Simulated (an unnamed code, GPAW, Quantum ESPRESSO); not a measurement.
# The MXene Ti3N2 with Cl ends: bands and core levels, part 3 of 9

Wanted: the XPS lines and the band structure of the MXene Ti3N2 with Cl ends.

unnamed code, Quantum ESPRESSO 7.5 and GPAW 26.7.0; DFT, PBEsol, plane-wave PAW, default files, scalar-relativistic (the session's first sound run).

So far, work function, upper face (eV): step 2 (relaxing the atoms) 4.14.

### Step 3. Layer-resolved bands, DOS and potential (continued)

Maxima picked by a test of local sharpness, so broad peaks and shoulders can be missing; peaks within 0.45 eV of a curve's cut are left out. Valence peaks, by row:

```
photon energy (eV)  binding energy (eV)  height (% of the maximum within 13 eV)  main shell  its share (%)
              21.2                 5.15                                     100        N 2p          41.33
              21.2                  0.4                                   20.28       Ti 3d          79.67
                60                15.55                                   24.51        N 2s          56.17
                60                 5.25                                     100       Ti 3d          43.13
                60                 0.35                                   41.64       Ti 3d          92.95
              1487                16.85                                   168.7       Cl 3s          89.54
              1487                  6.7                                    78.7       Cl 3p          74.14
              1487                    5                                     100       Cl 3p          78.92
              8048                16.85                                   615.9       Cl 3s          93.89
              8048                  6.8                                     100       Cl 3p           46.6
              8048                 5.25                                   88.96       Cl 3p          69.26
              8048                 0.35                                   8.044       Cl 3p          38.72
```

The planar mean, electrostatic potential oscillates, so the rows of the table below give means over windows of 2.32 Å about each position, cut where the curve ends. Its maxima inside the range that stand out by 2 % of the span (Å: eV): 8.6: -4.52, 10.9: -8.16, 12.3: -8.16, 14.6: -4.52. Its minima: 7.8: -10.4, 10.0: -12.7, 11.6: -11.7, 13.2: -12.7, 15.4: -10.4.

From the Fermi level. Planar mean, electrostatic potential against z; means over each step:

```
z (Å)  planar mean, electrostatic potential (eV)
 1.16                                       4.14
 3.48                                       4.14
 5.80                                       3.69
 8.12                                      -7.26
10.44                                      -10.9
12.76                                      -10.9
15.08                                      -7.26
17.40                                       3.69
19.72                                       4.14
22.04                                       4.14
```

Shapes are the site's partial DOS without matrix elements, which overweights lines from ligand s bands. Table of intensity by emission energy less the core level's binding energy, zero at the Fermi level; read off at these points; 7 of 10 lines; values in % of the unpolarised maximum:

```
emission energy less the core level's binding energy (eV)  Cl K-beta  Cl K-beta, E along x  Cl K-beta, E along y  Cl K-beta, E along z  Cl L2,3  Ti L-alpha    N K
                                                    -19.0      0.448                 0.456                 0.456                 0.433     8.40       0.877  0.109
                                                    -18.0      0.703                 0.737                 0.737                 0.636     34.5        2.01  0.156
                                                    -17.0       1.06                  1.08                  1.08                  1.01     97.0        6.26  0.229
                                                    -16.0      0.875                 0.850                 0.850                 0.923     34.8        12.6  0.280
                                                    -15.0      0.849                 0.832                 0.832                 0.882     9.40        11.4  0.264
                                                    -14.0      0.970                 0.963                 0.963                 0.983     3.73        2.67  0.272
                                                    -13.0       1.23                  1.23                  1.23                  1.24     2.04        1.40  0.344
                                                    -12.0       1.66                  1.66                  1.66                  1.66     1.30        1.17  0.468
                                                    -11.0       2.42                  2.43                  2.43                  2.39    0.911        1.30  0.685
                                                    -10.0       3.93                  4.00                  4.00                  3.78    0.694        1.83   1.12
                                                     -9.0       7.90                  8.28                  8.28                  7.13    0.602        3.49   2.34
                                                     -8.0       25.1                  27.8                  27.8                  19.7     1.01        15.0   11.7
                                                     -7.0       68.2                  68.9                  68.9                  66.8     3.57        46.3   44.6
                                                     -6.0       81.1                  69.6                  69.6                   104     2.27        69.1   64.6
                                                     -5.3       96.5                  79.1                  79.1                   131     2.45        97.5   97.9
                                                     -5.0       99.7                  85.4                  85.4                   128     1.97        95.1   99.7
                                                     -4.9       99.9                  87.5                  87.5                   125     1.84        93.3   99.1
                                                     -4.3       89.4                  97.8                  97.8                  72.6     1.11        52.2   47.2
                                                     -4.0       76.2                  91.2                  91.2                  46.3    0.779        35.6   28.2
                                                     -3.0       28.0                  35.6                  35.6                  12.8    0.278        19.9   5.13
                                                     -2.0       9.97                  11.3                  11.3                  7.41    0.205        57.6   3.05
                                                     -1.0       7.26                  7.91                  7.91                  5.94    0.198        88.5   3.74
                                                      0.0       4.71                  4.86                  4.86                  4.27    0.241        63.7   4.25
                                                      1.0       1.96                  2.04                  2.04                  1.77    0.109        3.54  0.472
```

Sums over each group's atoms; left-over states aren't shared out by site. Site centres, by row:

```
       group  element  shell  occupied states  centre of occupied part (eV)  centre up to the window's top (eV)
     layer 1       Cl     3s            1.876                        -16.52                              -16.44
     layer 1       Cl     3p            5.319                        -5.386                              -5.139
     layer 2       Ti     4s           0.4857                        -11.71                              -11.41
     layer 2       Ti     3d            2.819                        -4.708                              -1.861
     layer 3        N     2s            1.491                        -15.27                              -15.21
     layer 3        N     2p            4.044                        -5.483                              -5.195
 inner group       Ti     4s           0.4422                        -11.14                              -11.06
 inner group       Ti     3d            2.887                        -4.215                              -2.684
 inner group        N     2s            1.491                        -15.27                              -15.21
 inner group        N     2p            4.044                        -5.483                              -5.195
other layers       Ti     4s           0.4857                        -11.71                              -11.41
other layers       Ti     3d            2.819                        -4.708                              -1.861
other layers       Cl     3s            1.876                        -16.52                              -16.44
other layers       Cl     3p            5.319                        -5.386                              -5.139
```

Shapes are the site's partial DOS without matrix elements, which overweights lines from ligand s bands. Emission peaks, by row:

```
                line  energy (eV)  height (%)
           Cl K-beta         -4.9         100
Cl K-beta, E along x        -6.75       71.55
Cl K-beta, E along x         -4.3       97.97
Cl K-beta, E along y        -6.75       71.55
Cl K-beta, E along y         -4.3       97.97
Cl K-beta, E along z        -5.25       131.7
             Cl L2,3       -16.85         100
          Ti L-alpha        -15.5       18.39
          Ti L-alpha        -6.75       49.46
          Ti L-alpha         -5.5         100
          Ti L-alpha        -0.95       89.45
          Ti L-alpha        -0.25       99.31
                 N K        -6.75       49.55
                 N K         -5.5         100
                 N K        -4.95         100
                 N K         -0.2       6.383
      N K, E along x        -5.55       119.3
      N K, E along x        -0.25       6.289
      N K, E along y        -5.55       119.3
      N K, E along y        -0.25       6.289
      N K, E along z        -6.85        41.4
      N K, E along z        -4.75         138
```

The spectra weight each projected shell by its atomic cross section (Dirac–Hartree–Slater) and angular factor, for unpolarised light with the analyser at 60° from the beam. Broadening, on top of any smearing of the DOS itself: a Gaussian of 0.6 eV and a Lorentzian of 0.2 eV plus 0.05 times the binding energy (full widths), Fermi edge at 77 K. Each atom is damped by exp[−depth/(λ cos θ)], θ = 45° from the normal, λ from the universal curve. Curves are cut 10 eV under the photon energy, above any shell that the free atom's threshold puts out of reach, or at the lower edge of the window: 11.2 eV at 21.2 eV, 19.8 eV at 60 eV, 19.8 eV at 1486.7 eV and 19.8 eV at 8047.8 eV. A star in tables and legends marks shells that hold the states left over by the projection (0.8 % of the filled ones), a stand-in for orbitals that the files don't project on. Dipole terms alone, which is rough above 3 keV; no background, satellites or final-state effects.

How the area divides among the shells (%):

```
shell  21.2 eV  60 eV  1486.7 eV  8047.8 eV
Cl 3s      0.0    6.3       40.7       69.6
Cl 3p     43.3   14.7       33.9       12.3
Ti 4s      0.1    0.3        2.7        6.1
Ti 3d     24.7   49.4        6.2        0.6
 N 2s      0.0    6.0       14.5       11.1
 N 2p     31.9   23.2        1.7        0.2
```

Cross sections used, in Mb an electron:

```
shell  21.2 eV  60 eV  1486.7 eV  8047.8 eV
Cl 3s        -   0.20     0.0012     2.0e-5
Cl 3p      2.7   0.18     3.8e-4     1.4e-6
Ti 4s    0.081  0.043     2.3e-4     4.7e-6
Ti 3d      2.5    1.2     9.2e-5     7.8e-8
 N 2s        -   0.42     5.8e-4     4.1e-6
 N 2p      3.1   0.61     2.8e-5     3.6e-8
```

Regions along c: top from 13.3 to 19.5 Å, middle from 9.9 to 13.3 Å.

States with weight above 0.08 nearest the zero at K of the zone, within the window kept, -8.0 to 1.6 eV (levels that the program groups as degenerate share a row):

```
E (eV)  weight, total  weight, top  weight, middle  spin
 -4.80           2.00         0.38            1.25  down
 -4.80           2.00         0.38            1.25    up
 -0.32           2.00         0.50            1.00  down
 -0.32           2.00         0.50            1.00    up
 -0.28           1.00         0.26            0.48  down
 -0.28           1.00         0.26            0.48    up
  0.41           1.00         0.42            0.15  down
  0.41           1.00         0.42            0.15    up
  0.83           2.00         0.78            0.44  down
  0.83           2.00         0.78            0.44    up
```

States with weight above 0.08 nearest the zero at Γ of the zone, within the window kept, -8.0 to 1.6 eV (levels that the program groups as degenerate share a row):

```
E (eV)  weight, total  weight, top  weight, middle  spin
 -1.05           2.00         0.41            1.18  down
 -1.05           2.00         0.41            1.18    up
  0.10           1.00         0.12            0.76  down
  0.10           1.00         0.12            0.76    up
  0.15           2.00         0.79            0.42  down
  0.15           2.00         0.79            0.42    up
  0.87           1.00         0.29            0.42  down
  0.87           1.00         0.29            0.42    up
  0.98           2.00         0.47            1.06  down
  0.98           2.00         0.47            1.06    up
```

The largest force component on a free atom is 0.007 eV/Å, so the atoms are at rest for these settings too. The starting moments died away, so the state found is non-magnetic. At the Fermi level the DOS is 2.50 states/eV a cell, and on the broadened curves Ti 3d holds 81 % of the total there.

The run (unnamed code, SCF, states at listed k-points, fields at the nuclei and DOS, PBEsol, spin-polarised, Ti3N2Cl2, 7 atoms, k-mesh 12×12×1, cutoff 420 eV) took 7.8 s on 8 threads of Intel Xeon 6975P-C (Granite Rapids), shared host.

(Continued in part 4 of 9.)

[Logs are printed without paths, hosts, clocks, repeated set-up lines and the standing remarks that a program may print on its own settings, such as how far it seeks lower states.]

[Hosts, paths, dates, database ids (printed as entryN), source tags and the programs' standing remarks are cut or masked in the printed files.]

[Maps of the electrostatic potential energy from the unnamed code leave out the sawtooth potential of an applied field or a dipole correction, so their vacuum need not be flat; work functions include it.]
